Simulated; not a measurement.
# One crystal, many levels of theory: InS (GaSe type monolayer)

Wanted: a ladder of band gaps for InS (GaSe type monolayer), from density functionals to G0W0.

Main program and level: unnamed code; density functionals, hybrids and G0W0, plane waves, PAW.

Most raw output is cut from this account.

## Step 1: Starting point

The cell holds 4 atoms: 2 In and 2 S. Cell: a = 3.875 Å, b = 3.875 Å, c = 33.600 Å, α = 90.0°, β = 90.0°, γ = 120.0°. Vacuum lies along c.

The structure was relaxed with PBE-D3(BJ). At the settings of the band run the largest force is still 0.07 eV/Å. The runs that relaxed it are not among those shown. The Coulomb interaction is cut off across the vacuum.

The logs state that the PAW files were generated under PBE.

## Step 2: PBE on the 6×6×1 mesh

Levels along a band path and on the mesh show where this functional puts the band edges.

This step: DFT, PBE, plane waves, PAW; PAW set soft_1.

File input.yaml:

```yaml
crystal:
  lattice:
    - [3.8746900943, 0.0, 0.0]
    - [-1.9373450472, 3.3555800535, 0.0]
    - [0.0, 0.0, 33.6]
  atoms:
    - { symbol: In, position: [0.3333333333, 0.6666666667, 0.5416468838] }
    - { symbol: In, position: [0.3333333333, 0.6666666667, 0.4583531162] }
    - { symbol: S, position: [0.6666666667, 0.3333333333, 0.5771880824] }
    - { symbol: S, position: [0.6666666667, 0.3333333333, 0.4228119176] }
  periodic: [true, true, false]
kpoints:
  mp_grid: { grid: [6, 6, 1] }
  band_path:
    path:
      - [0, 0, 0]
      - [0.5, 0, 0]
      - [0.3333333333333, 0.3333333333333, 0]
      - [0, 0, 0]
    npoints: 10
hamiltonian:
  xc: pbe
  pseudopotentials: { kind: paw, paw: { folder: soft_1 } }
scf:
  occupations: { method: fermi_dirac, width: 0.02 }
  n_extra_bands: 5
output:
  eigenvalues: true
  forces: true
  stress: true
  write_density: true
  write_potential: true
  elf: true
  volumetric_format: npy
```

Started as:

```console
> dft run input.yaml --threads 8 --pin off --max-ram 17510MiB --backend cpu --events-out ev --progress --plain --runs-dir out
```

Run time: 3.2 s. Hardware: 8 threads of Arm Neoverse V2, shared host; peak memory 0.84 GiB.

This step gave:

* filled bands: 19
* gap: 1.854 eV
* valence top at: k = (0.100, 0.100, 0.000)
* conduction bottom at: Γ
* least direct gap: 1.942 eV
* cell height: 33.6 Å
* thickness between outer atoms: 5.187 Å
* ionisation potential (top face): 6.404 eV
* electron affinity (top face): 4.550 eV

Over mesh and path the gap is 1.854 eV, from k = (0.100, 0.100, 0.000) to k = Γ. The least direct gap found is 1.942 eV, at k = Γ. On the 6×6×1 mesh alone the same run gives 1.857 eV, so that mesh misses an edge of PBE: 1.857 − 1.854 = +0.003 eV.

## Step 3: PBE+SOC on the 6×6×1 mesh

This run has two-component orbitals with spin-orbit coupling.

This step: DFT, PBE with spin-orbit coupling, plane waves, PAW; PAW set soft_1.

File input.yaml:

```yaml
crystal:
  lattice:
    - [3.8746900943, 0.0, 0.0]
    - [-1.9373450472, 3.3555800535, 0.0]
    - [0.0, 0.0, 33.6]
  atoms:
    - { symbol: In, position: [0.3333333333, 0.6666666667, 0.5416468838] }
    - { symbol: In, position: [0.3333333333, 0.6666666667, 0.4583531162] }
    - { symbol: S, position: [0.6666666667, 0.3333333333, 0.5771880824] }
    - { symbol: S, position: [0.6666666667, 0.3333333333, 0.4228119176] }
  periodic: [true, true, false]
kpoints:
  mp_grid: { grid: [6, 6, 1] }
  band_path:
    path:
      - [0.0, 0.0, 0.0]
      - [0.5, 0.0, 0.0]
      - [0.3333333333, 0.3333333333, 0.0]
      - [0.1, 0.1, 0.0]
    npoints: 1
hamiltonian:
  xc: pbe
  pseudopotentials: { kind: paw_fr, paw: { folder: soft_1 } }
scf:
  occupations: { method: fixed }
  n_extra_bands: 10
magnetization:
  noncollinear: true
  spin_orbit: true
output:
  eigenvalues: true
  forces: true
  stress: true
```

Elapsed: 9.9 s, on 8 threads; peak memory 2.3 GiB; 71 s of CPU time.

Numbers from this step:

| Item | Value |
| --- | --- |
| gap | 1.854 eV |
| valence top at | k = (0.100, 0.100, 0.000) |
| conduction bottom at | Γ |
| least direct gap | 1.940 eV |
| cell height | 33.6 Å |
| thickness between outer atoms | 5.187 Å |
| ionisation potential (top face) | 6.400 eV |
| electron affinity (top face) | 4.546 eV |

Over mesh and listed points the gap is 1.854 eV, from k = (0.100, 0.100, 0.000) to k = Γ. The least direct gap found is 1.940 eV, at k = Γ. On the 6×6×1 mesh alone the same run gives 1.859 eV, so that mesh misses an edge of PBE+SOC: 1.859 − 1.854 = +0.005 eV. PBE+SOC against PBE: 1.854 − 1.854 = +0.000 eV, with the same mesh, set of files (read in its fully relativistic form for the spin-orbit run) and cutoff, and both edges at the same k points. The spin-orbit run sees mesh and listed points alone, so its gap is an upper bound: the coupling can move an edge off these points, the more so as this crystal has no centre of inversion, and the change over the zone, its sign included where it is small, is not known.

## Step 4: HSE06 on the 3×3×1 mesh

HSE06 mixes in a quarter of exact exchange at short range.

This step: DFT, HSE06, plane waves, PAW; PAW set soft_1.

Changes to input.yaml since step 3:

```diff
@@ -12,3 +12,3 @@
 kpoints:
-  mp_grid: { grid: [6, 6, 1] }
+  mp_grid: { grid: [3, 3, 1] }
   band_path:
@@ -21,13 +21,8 @@
 hamiltonian:
-  xc: pbe
-  pseudopotentials: { kind: paw_fr, paw: { folder: soft_1 } }
+  xc: hse06
+  pseudopotentials: { kind: paw, paw: { folder: soft_1 } }
 scf:
   occupations: { method: fixed }
-  n_extra_bands: 10
-magnetization:
-  noncollinear: true
-  spin_orbit: true
+  n_extra_bands: 5
 output:
   eigenvalues: true
-  forces: true
-  stress: true
```

It took 22 s on 8 threads; peak memory 0.97 GiB; 2.2 min of CPU time.

Numbers from this step:

```yaml
gap: 2.731 eV
valence_top_at: k = (0.100, 0.100, 0.000)
conduction_bottom_at: Γ
least_direct_gap: 2.801 eV
ionisation_potential_top_face: 6.934 eV
electron_affinity_top_face: 4.204 eV
exact_exchange_fraction: 0.25
```

Over mesh and listed points the gap is 2.731 eV, from k = (0.100, 0.100, 0.000) to k = Γ. The least direct gap found is 2.801 eV, at k = Γ. On the 3×3×1 mesh alone the same run gives 2.801 eV, so that mesh misses an edge of HSE06: 2.801 − 2.731 = +0.070 eV. HSE06 against PBE: 2.731 − 1.854 = +0.877 eV. The runs also differ in mesh (6×6×1 and 3×3×1), so how much of this comes from the functional alone is not known.

## Step 5: G0W0@PBE, 6×6×1 mesh, 350 empty bands, screening to 50 eV, PAW set soft_1 files

G0W0 replaces the xc potential by a self-energy built once from the orbitals of the start. Levels are corrected in the window of bands that the input names, at points of the mesh.

This step: G0W0 on PBE, plane waves, PAW; PAW set soft_1.

File input.yaml:

```yaml
crystal:
  lattice:
    - [3.8746900943, 0.0, 0.0]
    - [-1.9373450472, 3.3555800535, 0.0]
    - [0.0, 0.0, 33.6]
  atoms:
    - { symbol: In, position: [0.3333333333, 0.6666666667, 0.5416468838] }
    - { symbol: In, position: [0.3333333333, 0.6666666667, 0.4583531162] }
    - { symbol: S, position: [0.6666666667, 0.3333333333, 0.5771880824] }
    - { symbol: S, position: [0.6666666667, 0.3333333333, 0.4228119176] }
  periodic: [true, true, false]
kpoints:
  mp_grid: { grid: [6, 6, 1] }
hamiltonian:
  xc: pbe
  pseudopotentials: { kind: paw, paw: { folder: soft_1 } }
scf:
  occupations: { method: fixed }
  convergence: { dr2_threshold: 1.0e-10 }
gw:
  n_empty_bands: 350
  ecut_chi: 50.0
  qp_bands: [v2, c2]
  qp_kpoints: band_edges
  screening: { model: contour_deformation }
```

Wall time 97 s (8 threads); peak memory 6.2 GiB.

This step gave:

```
bands summed                                    : 369
plane waves in the screening matrix             : 339
G0W0 gap over the corrected points              : 3.189 eV
k of the valence top                            : 0, 0.1667, 0
k of the conduction bottom                      : 0, 0, 0
starting gap on the mesh                        : 1.857 eV
Z at the valence top                            : 0.7486
Z at the conduction bottom                      : 0.7801
least direct G0W0 gap over the corrected points : 3.286 eV
```

Over all 7 irreducible mesh points the G0W0 gap is 3.189 eV, from k = (0.000, 0.167, 0.000) to k = Γ. The PBE gap of this run on the mesh is 1.857 eV. The two states that bound the G0W0 gap lie that far apart at the start, so the correction of the gap is 3.189 − 1.857 = +1.332 eV.

## Step 6: All levels together

Each gap is the least one over the points named; times are wall times on shared hosts, not benchmarks. A G0W0 time includes the run's own self-consistent start. Runs with listed points see these and the mesh alone, so an edge that moves elsewhere is missed. Rows marked * are further runs, not shown as steps, whose inputs differ from the G0W0 step on the same start in the columns given; solver thresholds can differ too.

```csv
level,mesh,"files, cutoff","bands summed, screening",points,gap (eV),valence top,conduction bottom,least direct gap (eV),time
PBE,6×6×1,"soft_1 PAW, 420 eV",-,mesh and path,1.854,"(0.100, 0.100, 0.000)",Γ,1.942,3.2 s
PBE+SOC,6×6×1,"soft_1 PAW, 420 eV",-,mesh and listed points,1.854,"(0.100, 0.100, 0.000)",Γ,1.940,9.9 s
HSE06,3×3×1,"soft_1 PAW, 420 eV",-,mesh and listed points,2.731,"(0.100, 0.100, 0.000)",Γ,2.801,22 s
G0W0@PBE*,6×6×1,"soft_1 PAW, 420 eV","165, 28 eV",all 7 irreducible mesh points,3.202,"(0.000, 0.167, 0.000)",Γ,3.319,25 s
G0W0@PBE,6×6×1,"soft_1 PAW, 420 eV","369, 50 eV",all 7 irreducible mesh points,3.189,"(0.000, 0.167, 0.000)",Γ,3.286,97 s
```

## Step 7: Results

| Item | Value |
| --- | --- |
| PBE, over mesh and path | 1.854 eV |
| PBE+SOC, over mesh and listed points | 1.854 eV |
| HSE06, over mesh and listed points | 2.731 eV |
| G0W0@PBE (369 bands, 6×6×1), over all 7 irreducible mesh points | 3.189 eV |
| known limits | finite bands, screening cutoff and k mesh; no spin-orbit coupling in G0W0; d shells not analysed; screening cutoff under 40 eV in some runs |

**Reading.** The rows run from 1.854 eV (PBE+SOC) to 3.202 eV (G0W0@PBE (165 bands, 6×6×1)). They differ in mesh, bands and screening cutoff of G0W0 and the points over which the gap was sought as well as in level, so only pairs that share these are like for like. PBE+SOC against PBE: 1.854 − 1.854 = +0.000 eV, with the same mesh, set of files (read in its fully relativistic form for the spin-orbit run) and cutoff, and both edges at the same k points. The spin-orbit run sees mesh and listed points alone, so its gap is an upper bound: the coupling can move an edge off these points, the more so as this crystal has no centre of inversion, and the change over the zone, its sign included where it is small, is not known. G0W0@PBE (369 bands, 6×6×1) moves the gap of its own start on the mesh by 3.189 − 1.857 = +1.332 eV, between the same two levels. Over mesh and path, PBE puts the valence top at k = (0.100, 0.100, 0.000), where no G0W0 correction was computed. The G0W0 gap over the whole zone is therefore not known from this run; at its settings it can only be equal to or under the 3.189 eV found, and no correction is carried over from another point. For the start itself the gap is 1.854 eV over mesh and path and 1.857 eV on the mesh of the G0W0 run. What spin-orbit coupling does to the G0W0 levels was not computed, so no sum with the G0W0 gap is formed. For G0W0@PBE: from 165 bands and 28 eV to 369 bands and 50 eV the gap moves by 3.189 − 3.202 = −0.013 eV; bands and screening cutoff rise together, so their parts are not told apart. Two runs can't test a law of convergence, so the limit is not known. The G0W0 runs are scalar-relativistic. One-shot GW is known to converge slowly in bands for compounds with shallow d shells. The cell holds In; the filling of the d shell and its place against the gap were not analysed here. No pair of G0W0 runs that differ in the mesh alone is shown (6×6×1 is a supercell whose nearest images lie 23 Å apart), so the error from the mesh is not known here. G0W0 is shown with one set of atomic data (soft_1 PAW), so the error from the files is not known here. A screening cutoff under 40 eV is crude: G0W0@PBE with 165 bands at 28 eV.

[Paths, hosts, dates, memory and timing lines, banners, echoed tables and standing remarks are left out of the program output.]

[Logs are printed without paths, hosts, clocks, repeated set-up lines and the standing remarks that a program may print on its own settings, such as how far it seeks lower states.]

[Runs of the session that timed out or met a known fault of the program may be left out.]

[Cells called generated may have been cut or substituted from an entry of the Crystallography Open Database or the Materials Project.]

[Hosts, paths, dates, database ids (printed as entryN), source tags and the programs' standing remarks are cut or masked in the printed files.]
